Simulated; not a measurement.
# B on Ag(111): change of the work function, part 2 of 4

Wanted: Δφ(θ) for B/Ag(111), starting from the fcc site.

Plane-wave DFT, PBE, built-in PAW.

So far, work function, upper face (eV): step 2 (the clean slab) 4.47.

### Step 3. Adsorbate added, k-mesh 4×4×1, coverage 0.111 ML

System of this step: Ag36B (B/Ag(111)). The cell holds 37 atoms: 36 Ag and 1 B. Its edges and angles: a = 8.676 Å, b = 8.676 Å, c = 26.827 Å, α = 90.0°, β = 90.0°, γ = 60.0°. Vacuum lies along c.

The clean slab as it ended is repeated in the plane and the adsorbate is set on one face; the cell's size fixes the coverage, and the k-mesh shrinks with it to keep the sampling density about even. Adsorbate and upper layers relax, since the dipole depends on the height.

input.yaml

```yaml
crystal:
  lattice:
    - [8.6762002052, 1.0e-10, 0.0]
    - [4.3381001025, 7.5138097861, 0.0]
    - [0.0, 0.0, 26.8272091527]
  atoms:
    - { symbol: Ag, position: [0.0, 0.0, 0.3354802935] }
    - { symbol: Ag, position: [0.1111111111, 0.1111111111, 0.4235014733] }
    - { symbol: Ag, position: [0.2222222222, 0.2222222222, 0.5125409413] }
    - { symbol: Ag, position: [0.0, 0.0, 0.6024197734] }
    - { symbol: Ag, position: [0.0, 0.3333333333, 0.3354802935] }
    - { symbol: Ag, position: [0.1111111111, 0.4444444444, 0.4235014733] }
    - { symbol: Ag, position: [0.2222222222, 0.5555555556, 0.5125409413] }
    - { symbol: Ag, position: [0.0, 0.3333333333, 0.6024197734] }
    - { symbol: Ag, position: [0.0, 0.6666666667, 0.3354802935] }
    - { symbol: Ag, position: [0.1111111111, 0.7777777778, 0.4235014733] }
    - { symbol: Ag, position: [0.2222222222, 0.8888888889, 0.5125409413] }
    - { symbol: Ag, position: [0.0, 0.6666666667, 0.6024197734] }
    - { symbol: Ag, position: [0.3333333333, 0.0, 0.3354802935] }
    - { symbol: Ag, position: [0.4444444444, 0.1111111111, 0.4235014733] }
    - { symbol: Ag, position: [0.5555555556, 0.2222222222, 0.5125409413] }
    - { symbol: Ag, position: [0.3333333333, 0.0, 0.6024197734] }
    - { symbol: Ag, position: [0.3333333333, 0.3333333333, 0.3354802935] }
    - { symbol: Ag, position: [0.4444444444, 0.4444444444, 0.4235014733] }
    - { symbol: Ag, position: [0.5555555556, 0.5555555556, 0.5125409413] }
    - { symbol: Ag, position: [0.3333333333, 0.3333333333, 0.6024197734] }
    - { symbol: Ag, position: [0.3333333333, 0.6666666667, 0.3354802935] }
    - { symbol: Ag, position: [0.4444444444, 0.7777777778, 0.4235014733] }
    - { symbol: Ag, position: [0.5555555556, 0.8888888889, 0.5125409413] }
    - { symbol: Ag, position: [0.3333333333, 0.6666666667, 0.6024197734] }
    - { symbol: Ag, position: [0.6666666667, 0.0, 0.3354802935] }
    - { symbol: Ag, position: [0.7777777778, 0.1111111111, 0.4235014733] }
    - { symbol: Ag, position: [0.8888888889, 0.2222222222, 0.5125409413] }
    - { symbol: Ag, position: [0.6666666667, 0.0, 0.6024197734] }
    - { symbol: Ag, position: [0.6666666667, 0.3333333333, 0.3354802935] }
    - { symbol: Ag, position: [0.7777777778, 0.4444444444, 0.4235014733] }
    - { symbol: Ag, position: [0.8888888889, 0.5555555556, 0.5125409413] }
    - { symbol: Ag, position: [0.6666666667, 0.3333333333, 0.6024197734] }
    - { symbol: Ag, position: [0.6666666667, 0.6666666667, 0.3354802935] }
    - { symbol: Ag, position: [0.7777777778, 0.7777777778, 0.4235014733] }
    - { symbol: Ag, position: [0.8888888889, 0.8888888889, 0.5125409413] }
    - { symbol: Ag, position: [0.6666666667, 0.6666666667, 0.6024197734] }
    - { symbol: B, position: [0.1111111111, 0.1111111111, 0.6645197065] }
kpoints:
  mp_grid: { grid: [4, 4, 1] }
hamiltonian:
  xc: pbe
scf:
  occupations: { method: fermi_dirac, width: 0.1 }
  convergence: { dr2_threshold: 1.0e-08 }
efield:
  axis: 3
  dipole_correction: true
  ramp_position: 0.97
  ramp_width: 0.06
relax:
  f_tol: 0.02
  max_steps: 60
  constraints:
    - { sites: [0, 1, 4, 5, 8, 9, 12, 13, 16, 17, 20, 21, 24, 25, 28, 29, 32, 33] }
output:
  write_potential: true
  write_density: true
  volumetric_format: npy
```

Run with:

```bash
$ dft run input.yaml --threads 4 --pin off --max-ram 16384MiB --backend cpu --events-out ev --progress --plain --runs-dir out
```

Numbers of over 12 decimals in the logs are rounded to 6 here.

The log of the run:

```text
[...]
Crystal: 37 atoms, lattice volume = 1748.901 Å³
Basis set: ecut = 420 eV, 34247 PW (Γ), exchange–correlation on 120×120×360 points (8 copies of the dense FFT grid, shifted against one another)
Bands: 413, of which v1, the nominal top of the filled ones, is band 344 counted from 1 (343 counted from 0)
Symmetry: 6 space group operations
[...]
k-points: 4 of 16 (time reversal used)
[...]
SCF iter   1: F=—  HF=-273406.306813 eV  |F-HF|=—  |Δ(HF+E_count)|=         —  Δρ=1.51e-3  dr2=2.44e-1  ethr=1.77e-3  p=-0.131 e·Å  D=-1.36e-2 V/Å  ΔV_dip=0.36 eV  dr2_dipole=1.67e-2  V_vac-E_F(+/−)=4.73/4.37 eV  ⟨swp⟩=6.0  Hψ=6343  notcnv=0  defer=167
[...]
SCF iter   9: F=-273406.343836 eV  HF=-273406.343836 eV  |F-HF|=2.47e-8  |Δ(HF+E_count)|=   5.91e-8  Δρ=6.56e-7  dr2=9.42e-9  ethr=1.46e-12  p=-0.110 e·Å  D=-1.14e-2 V/Å  ΔV_dip=0.31 eV  dr2_dipole=1.47e-9  V_vac-E_F(+/−)=4.77/4.47 eV  ⟨swp⟩=7.0  Hψ=10077  notcnv=0
SCF 1 converged in 9 iterations: F = -273406.343836 eV  dr2 = 9.42e-9
[...]
relax step   1: F+E_penalty+E_count = -273406.34383647 eV  Δ(F+E_penalty+E_count) = +0.000e0 eV  max|allowed force component| = 1.669e0 eV/Å  Δτ_max = 0.0000 Å  (9 SCF iters, accepted)
[...]
SCF iter  10: F=-273406.659021 eV  HF=-273406.659021 eV  |F-HF|=2.34e-8  |Δ(HF+E_count)|=   5.58e-8  Δρ=2.97e-7  dr2=1.45e-9  ethr=1.46e-12  p=-0.101 e·Å  D=-1.05e-2 V/Å  ΔV_dip=0.28 eV  dr2_dipole=3.49e-12  V_vac-E_F(+/−)=4.76/4.48 eV  ⟨swp⟩=8.0  Hψ=9524  notcnv=0
SCF 2 converged in 10 iterations: F = -273406.659021 eV  dr2 = 1.45e-9
[...]
relax step   2: F+E_penalty+E_count = -273406.65902141 eV  Δ(F+E_penalty+E_count) = -3.152e-1 eV  max|allowed force component| = 1.076e0 eV/Å  Δτ_max = 0.1996 Å  (10 SCF iters, accepted)
SCF iter   1: F=—  HF=-273406.767211 eV  |F-HF|=—  |Δ(HF+E_count)|=         —  Δρ=1.36e-3  dr2=7.45e-2  ethr=2.06e-4  p=-0.101 e·Å  D=-1.05e-2 V/Å  ΔV_dip=0.28 eV  dr2_dipole=3.72e-3  V_vac-E_F(+/−)=4.77/4.49 eV  ⟨swp⟩=5.5  Hψ=4010  notcnv=0  defer=166
[...]
SCF iter   9: F=-273406.753641 eV  HF=-273406.753641 eV  |F-HF|=3.00e-8  |Δ(HF+E_count)|=   1.13e-7  Δρ=4.56e-7  dr2=4.68e-9  ethr=1.46e-12  p=-0.093 e·Å  D=-9.61e-3 V/Å  ΔV_dip=0.26 eV  dr2_dipole=3.31e-10  V_vac-E_F(+/−)=4.74/4.48 eV  ⟨swp⟩=8.0  Hψ=9630  notcnv=0
SCF 3 converged in 9 iterations: F = -273406.753641 eV  dr2 = 4.68e-9
[...]
relax step   3: F+E_penalty+E_count = -273406.75364144 eV  Δ(F+E_penalty+E_count) = -9.462e-2 eV  max|allowed force component| = 5.269e-1 eV/Å  Δτ_max = 0.1400 Å  (9 SCF iters, accepted)
[...]
relax step   4: F+E_penalty+E_count = -273406.78198596 eV  Δ(F+E_penalty+E_count) = -2.834e-2 eV  max|allowed force component| = 6.154e-2 eV/Å  Δτ_max = 0.0890 Å  (9 SCF iters, accepted)
SCF iter   1: F=—  HF=-273406.782935 eV  |F-HF|=—  |Δ(HF+E_count)|=         —  Δρ=3.12e-4  dr2=1.59e-3  ethr=6.42e-6  p=-0.088 e·Å  D=-9.09e-3 V/Å  ΔV_dip=0.24 eV  dr2_dipole=1.13e-7  V_vac-E_F(+/−)=4.73/4.49 eV  ⟨swp⟩=5.8  Hψ=4388  notcnv=0  defer=116
[...]
SCF iter   8: F=-273406.783490 eV  HF=-273406.783490 eV  |F-HF|=1.50e-8  |Δ(HF+E_count)|=   5.60e-8  Δρ=2.92e-7  dr2=2.73e-9  ethr=1.46e-12  p=-0.088 e·Å  D=-9.09e-3 V/Å  ΔV_dip=0.24 eV  dr2_dipole=3.21e-10  V_vac-E_F(+/−)=4.73/4.49 eV  ⟨swp⟩=8.0  Hψ=9370  notcnv=0
SCF 5 converged in 8 iterations: F = -273406.783490 eV  dr2 = 2.73e-9
relax step   5: F+E_penalty+E_count = -273406.78348964 eV  Δ(F+E_penalty+E_count) = -1.504e-3 eV  max|allowed force component| = 7.656e-3 eV/Å  Δτ_max = 0.0127 Å  (8 SCF iters, accepted)
NSCF: frozen V_eff on 4 k-points
[...]
WARN: The output density's exchange-correlation potential varies sharply where the density is thin. Do not read a vacuum level from v_tot or v_xc, or from such a field of the output density. On a cell that repeats whose density bears no net charge and no dipole along the vacuum's axis use v_es (v_loc + v_h of the components); under efield.dipole_correction with no amplitude use v_es + v_field, which holds any externa [...]
SCF converged after 8 iterations
Free energy (F): -273406.783490 eV
[...]
Internal energy: -273406.360650 eV  (E = F + TS)
E sigma→0 (E₀):  -273406.572070 eV
Entropy (-TS):   -0.422839 eV (-11.428 meV/atom)
Fermi energy:    3.199300 eV
Dipole field:    D = -0.009101 V/Å  (p = -0.087957 e·Å, saw-weighted, corrected)
Work function:   Φ+ = 4.7300 eV   Φ− = 4.4858 eV
[...]
--- Forces (eV/Å), atoms counted from 1 ---
  atom   1  Ag    -0.01106812    -0.00639018    -0.17645876
  atom   2  Ag     0.00000000     0.00000000     0.11854437
  atom   3  Ag     0.00548263     0.00316540    -0.00129493
  atom   4  Ag     0.00663015     0.00382792     0.00065710
  atom   5  Ag    -0.00000000     0.01278037    -0.17645876
  atom   6  Ag     0.01670594    -0.00686986     0.16315822
  atom   7  Ag    -0.00046171     0.00026657     0.00149370
  atom   8  Ag     0.00000000    -0.00765584     0.00065710
  atom   9  Ag    -0.02017410     0.01164752    -0.14054771
  atom  10  Ag     0.01430244    -0.01103283     0.16315822
  atom  11  Ag     0.00000000    -0.00633079    -0.00129493
  atom  12  Ag    -0.00155607     0.00089840     0.00000835
  atom  13  Ag     0.01106812    -0.00639018    -0.17645876
  atom  14  Ag     0.00240349     0.01790270     0.16315822
  atom  15  Ag     0.00000000    -0.00053314     0.00149370
  atom  16  Ag    -0.00663015     0.00382792     0.00065710
  atom  17  Ag     0.01598536     0.00922915    -0.14245105
  atom  18  Ag     0.00000000     0.00000000     0.14212999
  atom  19  Ag     0.00046171     0.00026657     0.00149370
  atom  20  Ag     0.00092552     0.00053435     0.00086764
  atom  21  Ag     0.00000000    -0.01845831    -0.14245105
  atom  22  Ag    -0.01430244    -0.01103283     0.16315822
  atom  23  Ag    -0.00217717     0.00125699     0.00338539
  atom  24  Ag     0.00000000    -0.00106870     0.00086764
  atom  25  Ag     0.00000000    -0.02329505    -0.14054771
  atom  26  Ag    -0.00240349     0.01790270     0.16315822
  atom  27  Ag    -0.00548263     0.00316540    -0.00129493
  atom  28  Ag     0.00000000    -0.00179680     0.00000835
  atom  29  Ag    -0.01598536     0.00922915    -0.14245105
  atom  30  Ag    -0.01670594    -0.00686986     0.16315822
  atom  31  Ag     0.00000000    -0.00251398     0.00338539
  atom  32  Ag    -0.00092552     0.00053435     0.00086764
  atom  33  Ag     0.02017410     0.01164752    -0.14054771
  atom  34  Ag     0.00000000     0.00000000     0.12643052
  atom  35  Ag     0.00217717     0.00125699     0.00338539
  atom  36  Ag     0.00155607     0.00089840     0.00000835
  atom  37  B     -0.00000000    -0.00000000    -0.00307261
  max |Σ_I F_I| component: 3.92e-5 eV/Å
--- Band table (eV) ---
  k-point 0: bands = [... 340 lower, 2.3744, 2.4100, 2.4100, 2.7489, 2.7489, 2.7681, 3.0315, 4.0007, ... 65 higher]
  k-point 1: bands = [... 340 lower, 2.2293, 2.3372, 2.5212, 2.9916, 3.2879, 3.3966, 3.6828, 3.9453, ... 65 higher]
  k-point 2: bands = [... 340 lower, 2.9111, 2.9552, 3.2315, 3.3872, 3.4108, 3.4438, 3.6143, 3.6756, ... 65 higher]
  k-point 3: bands = [... 340 lower, 2.9763, 3.1012, 3.1144, 3.2849, 3.5279, 3.5876, 3.6332, 3.7610, ... 65 higher]
--- Relaxed structure (5 steps of the walk, 5 accepted, 0 SCFs on fresh bases) ---
  F+E_penalty+E_count = -273406.78348964 eV   max|allowed force component| = 7.656e-3 eV/Å
  atoms:
[...]
- { symbol: Ag, position: [0.111111, 0.111111, 0.4235014733] }
    - { symbol: Ag, position: [0.221600, 0.221600, 0.513036] }
    - { symbol: Ag, position: [-0.00512244, -0.00512244, 0.604362] }
    - { symbol: Ag, position: [1.1111084274872951e-11, 0.333333, 0.3354802935] }
    - { symbol: Ag, position: [0.111111, 0.444444, 0.4235014733] }
    - { symbol: Ag, position: [0.222471, 0.555431, 0.512687] }
    - { symbol: Ag, position: [-0.00512244, 0.343578, 0.604362] }
    - { symbol: Ag, position: [-2.2222224060897133e-11, 0.666667, 0.3354802935] }
    - { symbol: Ag, position: [0.111111, 0.777778, 0.4235014733] }
    - { symbol: Ag, position: [0.221600, 0.890133, 0.513036] }
    - { symbol: Ag, position: [-0.000640492, 0.666987, 0.601807] }
    - { symbol: Ag, position: [0.333333, 1.1111113280699722e-11, 0.3354802935] }
    - { symbol: Ag, position: [0.444444, 0.111111, 0.4235014733] }
    - { symbol: Ag, position: [0.555431, 0.222471, 0.512687] }
    - { symbol: Ag, position: [0.343578, -0.00512244, 0.604362] }
    - { symbol: Ag, position: [0.333333, 0.333333, 0.3354802935] }
    - { symbol: Ag, position: [0.444444, 0.444444, 0.4235014733] }
    - { symbol: Ag, position: [0.555431, 0.555431, 0.512687] }
    - { symbol: Ag, position: [0.333580, 0.333580, 0.602673] }
    - { symbol: Ag, position: [0.333333, 0.666667, 0.3354802935] }
    - { symbol: Ag, position: [0.444444, 0.777778, 0.4235014733] }
    - { symbol: Ag, position: [0.554958, 0.889187, 0.512387] }
    - { symbol: Ag, position: [0.333580, 0.666173, 0.602673] }
    - { symbol: Ag, position: [0.666667, -2.2222204306928902e-11, 0.3354802935] }
    - { symbol: Ag, position: [0.777778, 0.111111, 0.4235014733] }
    - { symbol: Ag, position: [0.890133, 0.221600, 0.513036] }
    - { symbol: Ag, position: [0.666987, -0.000640492, 0.601807] }
    - { symbol: Ag, position: [0.666667, 0.333333, 0.3354802935] }
    - { symbol: Ag, position: [0.777778, 0.444444, 0.4235014733] }
    - { symbol: Ag, position: [0.889187, 0.554958, 0.512387] }
    - { symbol: Ag, position: [0.666173, 0.333580, 0.602673] }
    - { symbol: Ag, position: [0.666667, 0.666667, 0.3354802935] }
    - { symbol: Ag, position: [0.777778, 0.777778, 0.4235014733] }
    - { symbol: Ag, position: [0.889187, 0.889187, 0.512387] }
    - { symbol: Ag, position: [0.666987, 0.666987, 0.601807] }
    - { symbol: B, position: [0.111111, 0.111111, 0.648139] }
```

Elapsed: 11 min, on 4 threads of Intel Xeon Platinum 8259CL at 2.50GHz (Skylake/Cascade Lake), shared host; peak memory 12 GiB.

Relaxation path:

| step | energy less that of the first step (eV) | largest force component (eV/Å) |
| --- | --- | --- |
| 1 | 0.0000 | 1.6689 |
| 2 | -0.3152 | 1.0763 |
| 3 | -0.4098 | 0.5269 |
| 4 | -0.4382 | 0.0615 |
| 5 | -0.4397 | 0.0077 |

Forces are held to the 6 operations that the run works with; a distortion that breaks them can't arise in this run.

The atoms that moved most (Å):

| atom | dx | dy | dz | length |
| --- | --- | --- | --- | --- |
| B37 | 0.000 | 0.000 | -0.439 | 0.439 |
| Ag4 | -0.067 | -0.038 | 0.052 | 0.093 |
| Ag8 | 0.000 | 0.077 | 0.052 | 0.093 |
| Ag16 | 0.067 | -0.038 | 0.052 | 0.093 |
| Ag12 | -0.004 | 0.002 | -0.016 | 0.017 |
| Ag36 | 0.004 | 0.002 | -0.016 | 0.017 |
| Ag28 | 0.000 | -0.005 | -0.016 | 0.017 |
| Ag3 | -0.008 | -0.005 | 0.013 | 0.016 |

Final coordinates:

```cif
data_structure
_symmetry_space_group_name_H-M 'P 1'
_symmetry_Int_Tables_number 1
_cell_length_a 8.6762
_cell_length_b 8.6762
_cell_length_c 26.8272
_cell_angle_alpha 90.000
_cell_angle_beta 90.000
_cell_angle_gamma 60.000
_cell_volume 1748.90
loop_
_atom_site_label
_atom_site_type_symbol
_atom_site_fract_x
_atom_site_fract_y
_atom_site_fract_z
_atom_site_occupancy
Ag1 Ag 0.00000 0.00000 0.33548 1
Ag2 Ag 0.11111 0.11111 0.42350 1
Ag3 Ag 0.22160 0.22160 0.51304 1
Ag4 Ag 0.99488 0.99488 0.60436 1
Ag5 Ag 0.00000 0.33333 0.33548 1
Ag6 Ag 0.11111 0.44444 0.42350 1
Ag7 Ag 0.22247 0.55543 0.51269 1
Ag8 Ag 0.99488 0.34358 0.60436 1
Ag9 Ag 0.00000 0.66667 0.33548 1
Ag10 Ag 0.11111 0.77778 0.42350 1
Ag11 Ag 0.22160 0.89013 0.51304 1
Ag12 Ag 0.99936 0.66699 0.60181 1
Ag13 Ag 0.33333 0.00000 0.33548 1
Ag14 Ag 0.44444 0.11111 0.42350 1
Ag15 Ag 0.55543 0.22247 0.51269 1
Ag16 Ag 0.34358 0.99488 0.60436 1
Ag17 Ag 0.33333 0.33333 0.33548 1
Ag18 Ag 0.44444 0.44444 0.42350 1
Ag19 Ag 0.55543 0.55543 0.51269 1
Ag20 Ag 0.33358 0.33358 0.60267 1
Ag21 Ag 0.33333 0.66667 0.33548 1
Ag22 Ag 0.44444 0.77778 0.42350 1
Ag23 Ag 0.55496 0.88919 0.51239 1
Ag24 Ag 0.33358 0.66617 0.60267 1
Ag25 Ag 0.66667 0.00000 0.33548 1
Ag26 Ag 0.77778 0.11111 0.42350 1
Ag27 Ag 0.89013 0.22160 0.51304 1
Ag28 Ag 0.66699 0.99936 0.60181 1
Ag29 Ag 0.66667 0.33333 0.33548 1
Ag30 Ag 0.77778 0.44444 0.42350 1
Ag31 Ag 0.88919 0.55496 0.51239 1
Ag32 Ag 0.66617 0.33358 0.60267 1
Ag33 Ag 0.66667 0.66667 0.33548 1
Ag34 Ag 0.77778 0.77778 0.42350 1
Ag35 Ag 0.88919 0.88919 0.51239 1
Ag36 Ag 0.66699 0.66699 0.60181 1
B37 B 0.11111 0.11111 0.64814 1
```

Numbers from this step:

```
energy at zero smearing        : -273406.5721 eV
work function, upper face      : 4.730 eV
work function, lower face      : 4.486 eV
dipole along the normal        : -0.08796 e·Å
step between the vacuum levels : 0.2442 eV
```

Running mean over 2.361 Å of the planar mean; the ramp of the sawtooth is left out. Table of electron's electrostatic potential energy less the Fermi level by z:

z (Å), electron's electrostatic potential energy less the Fermi level (eV) and a bar from the least value:
```
        4       4.49 #############################
        5       4.48 #############################
        6       4.41 #############################
        7       3.52 ###########################
        8      -2.23 ###########
        9      -5.83 #
       10      -6.02 
       11      -6.06 
       12      -5.90 
       13      -5.84 #
       14      -5.93 
       15      -5.63 #
       16      -6.07 
       17      -3.90 ######
       18       2.52 ########################
       19       4.47 #############################
       20       4.71 ##############################
       21       4.73 ##############################
       22       4.73 ##############################
       23       4.73 ##############################
```

The relaxation took 5 steps and lowered the energy by 0.44 eV; the largest force on the free atoms ends at 0.0077 eV/Å.

The covered face has 4.73 eV, +0.26 eV against the clean one; the bare back face has moved by +0.04 eV, a measure of how thin the slab is.

(Part 2 of 4 ends here.)

[Logs are printed without paths, hosts, clocks, repeated set-up lines and the standing remarks that a program may print on its own settings, such as how far it seeks lower states.]

[Hosts, paths, dates, database ids (printed as entryN), source tags and the programs' standing remarks are cut or masked in the printed files.]

[Maps of the electrostatic potential energy from the program leave out the sawtooth potential of an applied field or a dipole correction, so their vacuum need not be flat; planar profiles and work functions include it.]
